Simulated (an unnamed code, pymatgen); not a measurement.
# An unknown phase: cell and symmetry from its lines

Radiation: Cu Kα1 X-rays, λ = 1.54056 Å. One phase. Its formula is CdP3.

Calculated pattern (pymatgen): kinematic powder X-ray diffraction, neutral independent atoms without anomalous dispersion, Lorentz-polarisation factor of an unpolarised beam without monochromator, no thermal factor. Listed are lines of intensity 0.5 or more between 5° and 50°.

| 2θ (°) | I |
| --- | --- |
| 14.284 | 27.5 |
| 16.846 | 50.6 |
| 18.300 | 27.6 |
| 23.184 | 31.1 |
| 23.233 | 100.0 |
| 23.350 | 53.5 |
| 24.863 | 6.7 |
| 25.082 | 25.4 |
| 28.797 | 74.7 |
| 29.696 | 7.4 |
| 33.499 | 65.7 |
| 33.750 | 52.3 |
| 34.071 | 3.5 |
| 34.253 | 10.7 |
| 34.417 | 10.0 |
| 37.090 | 6.4 |
| 38.795 | 0.8 |
| 39.863 | 7.2 |
| 40.007 | 13.6 |
| 40.764 | 42.1 |
| 40.835 | 8.7 |
| 40.852 | 17.7 |
| 41.135 | 5.2 |
| 41.618 | 31.0 |
| 43.801 | 0.5 |
| 44.198 | 18.9 |
| 44.634 | 6.6 |
| 45.682 | 3.2 |
| 45.941 | 15.8 |
| 46.892 | 0.7 |
| 47.272 | 3.8 |
| 47.392 | 21.6 |
| 47.496 | 0.6 |
| 47.747 | 30.2 |
| 47.749 | 18.4 |
| 47.936 | 11.1 |
| 48.467 | 10.2 |
| 48.776 | 12.5 |

**Task.** Index the lines, give the cell and say what the absences tell of the space group.

The lines index on monoclinic axes, where 1/d² = h²a*² + k²b*² + l²c*² + 2hl a*c* cos β*. Least squares over the listed lines gives a*² = 0.009041, b*² = 0.017013, c*² = 0.042621 and 2a*c* cos β* = 0.000341 Å⁻².

```
2θ (°)  1/d² obs     hkl  1/d² calc
14.284   0.02605     110    0.02605
16.846   0.03616     200    0.03616
18.300   0.04262     001    0.04262
23.184   0.06805     020    0.06805
23.233   0.06834  1 1 -1    0.06833
23.350   0.06902     111    0.06902
24.863   0.07811  2 0 -1    0.07810
25.082   0.07946     201    0.07947
28.797   0.10422     220    0.10421
29.696   0.11068     021    0.11067
33.499   0.13998  3 1 -1    0.13998
33.750   0.14202     311    0.14202
34.071   0.14465     400    0.14465
34.253   0.14616  2 2 -1    0.14615
34.417   0.14752     221    0.14752
37.090   0.17049     002    0.17049
38.795   0.18591  4 0 -1    0.18591
39.863   0.19586  1 1 -2    0.19586
40.007   0.19722     112    0.19722
40.764   0.20443  1 3 -1    0.20444
40.835   0.20512     131    0.20512
40.852   0.20528  2 0 -2    0.20528
41.135   0.20801     202    0.20801
41.618   0.21271     420    0.21270
43.801   0.23448     330    0.23448
44.198   0.23854     022    0.23854
44.634   0.24303     510    0.24303
45.682   0.25396  4 2 -1    0.25396
45.941   0.25669     421    0.25669
46.892   0.26682  3 1 -2    0.26682
47.272   0.27091     312    0.27091
47.392   0.27221     040    0.27221
47.496   0.27334  2 2 -2    0.27334
47.747   0.27606     222    0.27606
47.749   0.27609  3 3 -1    0.27608
47.936   0.27812     331    0.27813
48.467   0.28395  5 1 -1    0.28395
48.776   0.28736     511    0.28736
```

Cell: a = 10.5176 Å, b = 7.6667 Å, c = 4.8440 Å, β = 90.50°; volume 390.6 Å³. Other choices of a and c in the same plane describe the same lattice.

All indices obey h+k=2n, so the lattice is C-centred (C). The space group sets no further condition on zones or rows. Absences alone leave C2, Cm and C2/m; intensities must choose among them.

In the model, 4 formula units of CdP3 fill the cell, 24.4 Å³ a site, density 3.49 g/cm³.

Structure used (CdP3, C2/m (no. 12)):

```csv
site,atom,x,y,z
4i,Cd,0.7419,1/2,0.7059
8j,P,0.9055,0.2776,0.4035
4i,P,0.9075,1/2,0.1139
```

The structure is made up (other elements in a known structure type) and was relaxed with DFT (PBE) in that symmetry; it need not be stable.

Measured cost of the runs behind these results (CdP3), all on 4 threads of Intel Xeon Platinum 8581C at 2.10GHz (Emerald Rapids), shared host:

| program | run | level | atoms | k-mesh | cutoff | wall time |
| --- | --- | --- | --- | --- | --- | --- |
| pymatgen | X-ray powder pattern | – | – | – | – | 1 s |
| unnamed code | cell relaxation | PBE | 8 | 5×5×7 | 420 eV | 75 s |

[Logs are printed without paths, hosts, clocks, repeated set-up lines and the standing remarks that a program may print on its own settings, such as how far it seeks lower states.]

[A formula made up here can match a known compound.]
